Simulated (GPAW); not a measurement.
## C/Pt(110): dipole along the normal against field, fitted and tested on a withheld row

System: C/Pt(110), 5 Pt and 1 C in the cell. Cell as run: a = 3.920, b = 2.772, c = 24.044 Å, angles 90.0, 90.0, 90.0°, 6 atoms. From the study “Screening of a field by C/Pt(110)”.

Method: GPAW, PAW setups; slab in vacuum, relaxation; induced dipole against applied field (GPAW 26.7.0). Settings shared by all rows: cutoff 500 eV. The in-plane lattice was kept as typed, which isn't the functional's own and leaves some strain; spin-orbit coupling and temperature are left out.

The table, with one value held back:

```csv
field (V/Å),dipole along the normal (e·Å)
-0.2,?
-0.1,-0.0676
-0.05,-0.0408
0,-0.0140
0.05,0.0129
0.1,0.0398
0.2,0.0936
0.3,0.1474
```

Q: What dipole along the normal should the row at field = -0.2 V/Å hold? Fit a suitable law to the other rows.

**Law.** In a weak field the induced dipole is proportional to the field, so the points should lie on a straight line whose intercept is the permanent dipole. In symbols, p = c0 + c1 F, with dipole along the normal in e·Å.

**Fit.** Least squares on 7 rows: the means are 0.0714286 for F and 0.0244714 for the value; the sums about the means are Sxx = 0.119286 and Sxy = 0.0641293. So c1 = Sxy/Sxx = 0.537611 and c0 = 0.0244714 − c1 × 0.0714286 = -0.013929.

```csv
field (V/Å),computed,fit,computed − fit
-0.1,-0.0676,-0.06769,0.00009
-0.05,-0.0408,-0.04081,0.00001
0,-0.0140,-0.01393,-0.00007
0.05,0.0129,0.01295,-0.00005
0.1,0.0398,0.03983,-0.00003
0.2,0.0936,0.09359,0.00001
0.3,0.1474,0.14735,0.00005
```

The slope, 0.538 e Å²/V, is the response of the cell; times 14.40 eV Å it is a polarisability volume α of 7.74 Å³. Over the cell's area of 10.87 Å², 4πα/A = 8.95 Å, which in a slab model is d (1 − 1/ε).

**Prediction.** At field = -0.2 V/Å the law predicts -0.12145 e·Å. The computed value is -0.1214 e·Å, within one unit of its last digit of the prediction. The row lies beyond the fitted rows, so this is an extrapolation. The miss is of the size of the rounding of the printed values.

Wall times in the study that this comes from, which may hold more runs than are used here (GPAW, whole script, PBE, Pt5C, 6 atoms, k-mesh 8×11, cutoff 500 eV): 8 runs, 5.7 to 11 min each, on 1 thread of Intel Xeon Platinum 8559C (Emerald Rapids), shared host.

[Logs are printed without paths, hosts, clocks, repeated set-up lines and the standing remarks that a program may print on its own settings, such as how far it seeks lower states.]

[Hosts, paths, dates, database ids (printed as entryN), source tags and the programs' standing remarks are cut or masked in the printed files.]
